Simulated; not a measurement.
# H6PbCNCl3 (CH3NH3PbCl3): the gap up the ladder of methods

Wanted: a ladder of band gaps for H6PbCNCl3 (CH3NH3PbCl3), from density functionals to G0W0.

Method: density functionals, hybrids and G0W0, plane waves, PAW.

The structure was built from a prototype and need not be the compound's stable phase.

**1. Set-up**

The cell holds 12 atoms: 1 C, 1 N, 6 H, 1 Pb and 3 Cl. Its edges and angles: a = 5.582 Å, b = 5.711 Å, c = 5.524 Å, α = 90.2°, β = 89.8°, γ = 89.3°.

The structure was relaxed with PBEsol-D3(BJ). The runs that relaxed it are not among those shown. Spin-orbit coupling is left out unless a step names it. The default PAW set here is soft_2. Its files were made with PBE.

**2. PBEsol on the 4×4×4 mesh**

Levels along a band path and on the mesh show where this functional puts the band edges.

This step: DFT, PBEsol, plane waves, PAW.

File input.yaml:

```yaml
crystal:
  lattice:
    - [5.582027928, 0.0346817543, 0.0092765605]
    - [0.0346817543, 5.7106052944, -0.0110804417]
    - [0.0092765605, -0.0110804417, 5.5237935284]
  atoms:
    - { symbol: C, position: [0.8997534352, 0.9517575239, 0.999074878] }
    - { symbol: "N", position: [0.1380891441, 0.0603510891, 0.0010184688] }
    - { symbol: H, position: [0.9234559181, 0.7607875493, 0.9946526685] }
    - { symbol: H, position: [0.2371956657, 1.0138683877, 0.8468235856] }
    - { symbol: H, position: [0.8024549966, 0.0098064577, 0.8372042006] }
    - { symbol: H, position: [0.1304264579, 0.2421955577, 0.0044040272] }
    - { symbol: H, position: [0.801970655, 0.0041400868, 0.1637722649] }
    - { symbol: H, position: [0.2363759357, 1.0100344805, 0.1532891702] }
    - { symbol: Pb, position: [0.48373027, 0.4928763417, 0.4997650585] }
    - { symbol: Cl, position: [0.4179772021, 0.5440530184, -0.0003547467] }
    - { symbol: Cl, position: [0.437663249, -0.0126054413, 0.5008884755] }
    - { symbol: Cl, position: [-0.0196179633, 0.4218929459, 0.4991461978] }
kpoints:
  mp_grid: { grid: [4, 4, 4] }
  band_path:
    path:
      - [[0.0, 0.0, 0.0], [0.5, 0.0, 0.0], [0.5, 0.5, 0.0], [0.0, 0.0, 0.0], [0.5, 0.5, 0.5], [0.5, 0.0, 0.0]]
      - [[0.5, 0.5, 0.0], [0.5, 0.5, 0.5]]
    npoints: 10
hamiltonian:
  xc: pbesol
scf:
  occupations: { method: fermi_dirac, width: 0.02 }
  n_extra_bands: 8
output:
  eigenvalues: true
  write_density: true
  write_potential: true
  elf: true
  volumetric_format: npy
```

Launch:

```
> dft run input.yaml --threads 3 --pin off --max-ram 92160MiB --backend cuda --events-out ev --progress --plain --runs-dir out --devices 1 --max-vram 13GiB  # rebuilt from the run's record
```

Numbers of over 12 decimals in the logs are rounded to 6 here.

Log:

```text
scf.n_extra_bands = 8 over 25 filled bands (N_el = 50.0): the run solves 33 bands
GPUs: using 1 of 1 available (devices: 1).
Engine: dft, x86_64-unknown-linux-gnu
Pseudopotentials: kind: paw
Pseudopotential: C, paw, valence charge 4, recommended cutoff 420 eV (normal), C.paw
Pseudopotential: N, paw, valence charge 5, recommended cutoff 420 eV (normal), N.paw
Pseudopotential: H, paw, valence charge 1, recommended cutoff 420 eV (normal), H.paw
Pseudopotential: Pb, paw, valence charge 14, recommended cutoff 420 eV (normal), Pb.paw
Pseudopotential: Cl, paw, valence charge 7, recommended cutoff 420 eV (normal), Cl.paw
Functional definition: PBEsol
  exchange = pbesol_x
  correlation = pbesol_c
device memory: the entry about to start is reckoned to put 3.2 GiB on a device that reports 51.2 GiB free (of which the cap on the GPU budget leaves the run 13.0 GiB)
GPU FFT provider: cuFFT
GPU libraries: cuBLAS 13.8.2, cuFFT 12.4.0, cuSOLVER 12.3.4
Crystal: 12 atoms, lattice volume = 176.073 Å³
Basis set: ecut = 420 eV, 3445 PW (Γ)
Bands: 33, of which v1, the nominal top of the filled ones, is band 25 counted from 1 (24 counted from 0)
Symmetry: 1 space group operations
Space group: P1 (ITA 1), of the structure as read, at distance tolerance 5.6e-5 Å
k-points: 36 of 64 (time reversal used)
Non-local potential: C, projectors of the file, l = 0: 2, l = 1: 2, l = 2: 1
Non-local potential: N, projectors of the file, l = 0: 2, l = 1: 2, l = 2: 1
Non-local potential: H, projectors of the file, l = 0: 2, l = 1: 1
Non-local potential: Pb, projectors of the file, l = 0: 2, l = 1: 2, l = 2: 2, l = 3: 2
Non-local potential: Cl, projectors of the file, l = 0: 2, l = 1: 2, l = 2: 2
PAW form: soft (Blöchl's): semilocal exchange-correlation on the pseudo side does not see the compensation charge
PAW frozen core: C, regenerated for the run's functional, and the local potential with it (the file was generated under x = pbe(κ = 0.804, μ = 0.219515), c = pbe(β = 0.066725))
PAW frozen core: N, regenerated for the run's functional, and the local potential with it (the file was generated under x = pbe(κ = 0.804, μ = 0.219515), c = pbe(β = 0.066725))
PAW frozen core: Pb, regenerated for the run's functional, and the local potential with it (the file was generated under x = pbe(κ = 0.804, μ = 0.219515), c = pbe(β = 0.066725))
PAW frozen core: Cl, regenerated for the run's functional, and the local potential with it (the file was generated under x = pbe(κ = 0.804, μ = 0.219515), c = pbe(β = 0.066725))
PAW one-centre angular grid: C, 110 points (default); XC on 64 Gauss nodes
PAW one-centre angular grid: N, 110 points (default); XC on 64 Gauss nodes
PAW one-centre angular grid: H, 110 points (default); XC on 64 Gauss nodes
PAW one-centre angular grid: Pb, 590 points (default); XC on 64 Gauss nodes
PAW one-centre angular grid: Cl, 110 points (default); XC on 64 Gauss nodes
Initial density: superposition of atomic densities (neutral atoms: chi_scale 0, normalization atom), corrected by the library's trained network
Initial wavefunctions: pseudopotential atomic-orbital guess
GPU buffer pool allocated for 64000 grid points (all kernels)
GPU transforms: local potential and band sums: pruned to the plane-wave sphere, on 40×40×40
Functional: x = pbesol(κ = 0.804, μ = 0.123457), c = pbesol(β = 0.046)
SCF iter   1: F=—  HF=-15663.794051 eV  |F-HF|=—  |Δ(HF+E_count)|=         —  Δρ=4.29e-3  dr2=3.21e-2  ethr=1.77e-3  ⟨swp⟩=8.3  Hψ=6261  notcnv=0  defer=2
preconditioner: auto → Resta (q_TF=auto, 2.212 Å⁻¹)  ε∞=2.9  [insulator: Δε(μ)=2.402 eV  Ē_g=14.384 eV  σ=0.020 eV  W_gap=1.00  n_scr=28 (ndim 8)  ℏωp=19.8 eV  f_vac=0.090  D(μ)=0.00/eV (n_scr^D=0)  ε∞_Penn≈2.9]
SCF iter   2: F=—  HF=-15663.787636 eV  |F-HF|=—  |Δ(HF+E_count)|=   6.42e-3  Δρ=1.85e-3  dr2=4.86e-3  ethr=6.41e-5  ⟨swp⟩=2.2  Hψ=2514  notcnv=0  defer=92
SCF iter   3: F=—  HF=-15663.787420 eV  |F-HF|=—  |Δ(HF+E_count)|=   2.16e-4  Δρ=5.32e-4  dr2=5.43e-4  ethr=9.72e-6  ⟨swp⟩=2.0  Hψ=1800  notcnv=0  defer=92
SCF iter   4: F=—  HF=-15663.787549 eV  |F-HF|=—  |Δ(HF+E_count)|=   1.29e-4  Δρ=1.73e-4  dr2=5.39e-5  ethr=1.09e-6  ⟨swp⟩=2.0  Hψ=1954  notcnv=0  defer=92
SCF iter   5: F=—  HF=-15663.787533 eV  |F-HF|=—  |Δ(HF+E_count)|=   1.59e-5  Δρ=5.84e-5  dr2=5.83e-6  ethr=1.08e-7  ⟨swp⟩=2.0  Hψ=1975  notcnv=0  defer=92
SCF iter   6: F=—  HF=-15663.787545 eV  |F-HF|=—  |Δ(HF+E_count)|=   1.17e-5  Δρ=1.12e-5  dr2=3.68e-7  ethr=1.17e-8  ⟨swp⟩=2.0  Hψ=1680  notcnv=0  defer=92
SCF iter   7: F=-15663.787546 eV  HF=-15663.787545 eV  |F-HF|=4.78e-8  |Δ(HF+E_count)|=   8.70e-7  Δρ=3.17e-6  dr2=3.23e-8  ethr=2.00e-10  ⟨swp⟩=9.8  Hψ=4697  notcnv=0
SCF 1 converged in 7 iterations: F = -15663.787546 eV  dr2 = 3.23e-8
[...]
device memory: the entry about to start is reckoned to put 2.1 GiB on a device that reports 33.4 GiB free (of which the cap on the GPU budget leaves the run 13.0 GiB)
NSCF: frozen V_eff on 62 k-points
SCF converged after 7 iterations
Free energy (F): -15663.787546 eV
Harris-Foulkes:  -15663.787545 eV  (|F-HF|=4.78e-8)
Internal energy: -15663.787546 eV  (E = F + TS)
E sigma→0 (E₀):  -15663.787546 eV
Fermi energy:    3.896653 eV
--- Per-component energies (eV) ---
  E_band       = -303.125543
  E_kinetic    = 1073.824048
  E_local      = -2970.367785  (includes V_loc(G=0)·N_el)
  E_nonlocal   = 522.167715
  E_hartree    = 1061.482205
  E_xc         = -696.137445
  E_vxc        = -699.288047  (∫ρ·V_xc dr)
  E_paw        = -12399.599476  (= ΣΔE_a)
  E_vpaw       = -352.419209  (= ΣTr[D̂ρ^β])
  E_aug_tail   = -0.007139  (compensation charges beyond the density's cutoff)
  E_ewald      = -2255.496282
  E_core_change = 0.346612  (= ΣΔE_core)
  E_smearing   = -0.000000  (= −TS)
  E_closure    = -0.000000  (closes the sum)
  Σ components = -15663.787546   (vs F -15663.787546, Δ=0.00e0)
--- Band table (eV; the first three rows and the last of 36) ---
  k-point 0: bands = [... 21 lower, 0.5051, 0.5942, 0.8405, 0.9284, 6.8967, 7.8440, 8.1513, 8.3885, ... 4 higher]
  k-point 1: bands = [... 21 lower, 0.4666, 0.6093, 0.8639, 0.9862, 7.1088, 7.5112, 7.7696, 8.4704, ... 4 higher]
  k-point 2: bands = [... 21 lower, 0.5914, 0.7566, 0.8690, 1.4305, 6.1358, 7.6362, 8.2937, 8.3751, ... 4 higher]
  k-point 35: bands = [... 21 lower, 0.6285, 1.0367, 1.0616, 2.6779, 5.1195, 5.1541, 5.4233, 8.4100, ... 4 higher]
```

Wall time 4.8 s (1 × NVIDIA H100 80GB HBM3 (shared by 6 runs) with 3 threads of AMD EPYC 7R13 (Zen 3), shared host); peak memory 1 GiB; 11 s of CPU time.

This step gave:

```yaml
filled_bands: 25
gap: 2.425 eV
valence_top_at: R
conduction_bottom_at: k = (0.500, 0.500, 0.400)
least_direct_gap: 2.442 eV
```

Over mesh and path the gap is 2.425 eV, from k = (0.500, 0.500, 0.500) to k = (0.500, 0.500, 0.400). The least direct gap found is 2.442 eV, at k = (0.500, 0.500, 0.500). On the 4×4×4 mesh alone the same run gives 2.442 eV, so that mesh misses an edge of PBEsol: 2.442 − 2.425 = +0.017 eV.

**3. PBEsol+SOC on the 4×4×4 mesh**

This run has two-component orbitals with spin-orbit coupling.

This step: DFT, PBEsol with spin-orbit coupling, plane waves, PAW.

Changes to input.yaml since step 2:

```diff
@@ -22,5 +22,8 @@
     path:
-      - [[0.0, 0.0, 0.0], [0.5, 0.0, 0.0], [0.5, 0.5, 0.0], [0.0, 0.0, 0.0], [0.5, 0.5, 0.5], [0.5, 0.0, 0.0]]
-      - [[0.5, 0.5, 0.0], [0.5, 0.5, 0.5]]
-    npoints: 10
+      - [0.0, 0.0, 0.0]
+      - [0.5, 0.0, 0.0]
+      - [0.5, 0.5, 0.0]
+      - [0.5, 0.5, 0.5]
+      - [0.5, 0.5, 0.4]
+    npoints: 1
 hamiltonian:
@@ -28,9 +31,8 @@
 scf:
-  occupations: { method: fermi_dirac, width: 0.02 }
-  n_extra_bands: 8
+  occupations: { method: fixed }
+  n_extra_bands: 16
+magnetization:
+  noncollinear: true
+  spin_orbit: true
 output:
   eigenvalues: true
-  write_density: true
-  write_potential: true
-  elf: true
-  volumetric_format: npy
```

Log:

```text
[...]
GPUs: using 1 of 1 available (devices: 1).
[...]
non-collinear run that drives no moment, with spin-orbit: no starting moment large enough to seed its density (crystal.atoms[].spin), no starting occupations that ask for one, no magnetisation constraint and no magnetic field, so the semilocal B_xc is pinned to zero
[...]
GPU FFT provider: cuFFT
GPU libraries: cuBLAS 13.8.2, cuFFT 12.4.0, cuSOLVER 12.3.4
Crystal: 12 atoms, lattice volume = 176.073 Å³
Basis set: ecut = 420 eV, 3445 PW (Γ)
Bands: 66, of which v1, the nominal top of the filled ones, is band 50 counted from 1 (49 counted from 0)
Symmetry: 1 space group operations + 1 with time reversal
[...]
k-points: 36 of 64 (time reversal used)
Projection manifold: j_resolved (fully-relativistic pseudo-atomic orbitals)
[...]
GPU buffer pool allocated for 64000 grid points (all kernels)
[...]
site 7: m = (+0.0000, +0.0000, +0.0000) μB, |m| = 0.0000 μB  (R = 0.43 Å)
  site 8: m = (+0.0000, +0.0000, +0.0000) μB, |m| = 0.0000 μB  (R = 1.15 Å)
  site 9: m = (+0.0000, +0.0000, +0.0000) μB, |m| = 0.0000 μB  (R = 0.98 Å)
  site 10: m = (+0.0000, +0.0000, +0.0000) μB, |m| = 0.0000 μB  (R = 0.91 Å)
  site 11: m = (+0.0000, +0.0000, +0.0000) μB, |m| = 0.0000 μB  (R = 1.15 Å)
Free energy (F): -15701.330885 eV
[...]
Internal energy: -15701.330885 eV  (E = F + TS)
E sigma→0 (E₀):  -15701.330885 eV
Fermi energy:    2.680204 eV
[...]
--- Band table (eV; the first three rows and the last of 36) ---
  k-point 0: bands = [... 46 lower, 0.8067, 0.8067, 0.9180, 0.9180, 6.8515, 6.8515, 7.1748, 7.1748, ... 12 higher]
  k-point 1: bands = [... 46 lower, 0.8122, 0.8714, 0.9437, 0.9988, 6.3619, 6.7815, 7.3349, 7.4681, ... 12 higher]
  k-point 2: bands = [... 46 lower, 0.8513, 0.8513, 1.4375, 1.4375, 5.6857, 5.6857, 7.6028, 7.6028, ... 12 higher]
  k-point 35: bands = [... 46 lower, 1.0548, 1.0548, 2.6802, 2.6802, 4.0482, 4.0482, 5.6019, 5.6019, ... 12 higher]
[key lines of the parts left out:]
SCF converged after 9 iterations
Magnetization: |M| = 0.0000 μB,  M = (+0.0000, +0.0000, +0.0000) μB
```

It took 5.5 s on 1 × NVIDIA H100 80GB HBM3 (shared by 6 runs) with 3 threads; peak memory 1 GiB.

This step gave:

```yaml
gap: 1.272 eV
valence_top_at: R
conduction_bottom_at: k = (0.500, 0.500, 0.400)
least_direct_gap: 1.349 eV
```

Over mesh and listed points the gap is 1.272 eV, from k = (0.500, 0.500, 0.500) to k = (0.500, 0.500, 0.400). The least direct gap found is 1.349 eV, at k = (0.500, 0.500, 0.400). On the 4×4×4 mesh alone the same run gives 1.368 eV, so that mesh misses an edge of PBEsol+SOC: 1.368 − 1.272 = +0.096 eV. PBEsol+SOC against PBEsol: 1.272 − 2.425 = −1.153 eV, with the same mesh, set of files (read in its fully relativistic form for the spin-orbit run) and cutoff, and both edges at the same k points. The spin-orbit run sees mesh and listed points alone, so its gap is an upper bound: the coupling can move an edge off these points, the more so as this crystal has no centre of inversion, and the change over the zone, its sign included where it is small, is not known.

**4. HSE06 on the 4×4×4 mesh**

HSE06 mixes in a quarter of exact exchange at short range.

This step: DFT, HSE06, plane waves, PAW.

Changes to input.yaml since step 3:

```diff
@@ -29,9 +29,6 @@
 hamiltonian:
-  xc: pbesol
+  xc: hse06
 scf:
   occupations: { method: fixed }
-  n_extra_bands: 16
-magnetization:
-  noncollinear: true
-  spin_orbit: true
+  n_extra_bands: 8
 output:
```

Log:

```text
[...]
GPUs: using 1 of 1 available (devices: 1).
[...]
davidson cushion auto → on  (no smearing: the cushion is to keep the highest requested band from converging to the state above it; pin scf.eigensolver.cushion to override)
[...]
GPU FFT provider: cuFFT
GPU libraries: cuBLAS 13.8.2, cuFFT 12.4.0, cuSOLVER 12.3.4
Crystal: 12 atoms, lattice volume = 176.073 Å³
Basis set: ecut = 420 eV, 3445 PW (Γ)
[...]
Fermi energy:    2.336894 eV
[...]
--- Band table (eV; the first three rows and the last of 36) ---
  k-point 0: bands = [... 21 lower, -0.3930, -0.2900, -0.0519, 0.0412, 7.4648, 8.4266, 8.7852, 9.0008, ... 4 higher]
  k-point 1: bands = [... 21 lower, -0.4253, -0.2653, -0.0219, 0.1734, 7.6825, 8.1030, 8.3780, 9.0862, ... 4 higher]
  k-point 2: bands = [... 21 lower, -0.3118, -0.1347, -0.0222, 0.8362, 6.6559, 8.2438, 8.9484, 8.9771, ... 4 higher]
  k-point 35: bands = [... 21 lower, -0.2643, 0.1540, 0.1762, 2.3369, 5.6036, 5.6444, 5.9091, 9.0492, ... 4 higher]
[key lines of the parts left out:]
Free energy (F): -15888.147901 eV
```

Elapsed: 42 s, on 1 × NVIDIA H100 80GB HBM3 (shared by 6 runs) with 3 threads; peak memory 1.7 GiB; 59 s of CPU time.

This step gave:

```
gap                     : 3.250 eV
valence top at          : R
conduction bottom at    : k = (0.500, 0.500, 0.400)
least direct gap        : 3.267 eV
exact-exchange fraction : 0.25
```

Over mesh and listed points the gap is 3.250 eV, from k = (0.500, 0.500, 0.500) to k = (0.500, 0.500, 0.400). The least direct gap found is 3.267 eV, at k = (0.500, 0.500, 0.500). On the 4×4×4 mesh alone the same run gives 3.267 eV, so that mesh misses an edge of HSE06: 3.267 − 3.250 = +0.017 eV. HSE06 against PBEsol: 3.250 − 2.425 = +0.825 eV, with the same mesh, files and cutoff, and both edges at the same k points.

(Part 1 of 2 ends here.)

[Paths, hosts, dates, memory and timing lines, banners, echoed tables and standing remarks are left out of the program output.]

[Logs are printed without paths, hosts, clocks, repeated set-up lines and the standing remarks that a program may print on its own settings, such as how far it seeks lower states.]

[Runs of the session that timed out or met a known fault of the program may be left out.]

[Cells called generated may have been cut or substituted from an entry of the Crystallography Open Database or the Materials Project.]

[Hosts, paths, dates, database ids (printed as entryN), source tags and the programs' standing remarks are cut or masked in the printed files.]

[Where an RPA ε∞ is given, it is that of the G0W0 mesh and is not shown converged in it. Names of k-points follow the symmetry that the program found, which can be lower than the space group named. Band edges on a path are those of the sampled points; other points can move an edge, and change direct to indirect where valleys lie close.]

[Hybrid gaps are those of their k-mesh and are not shown converged in it.]
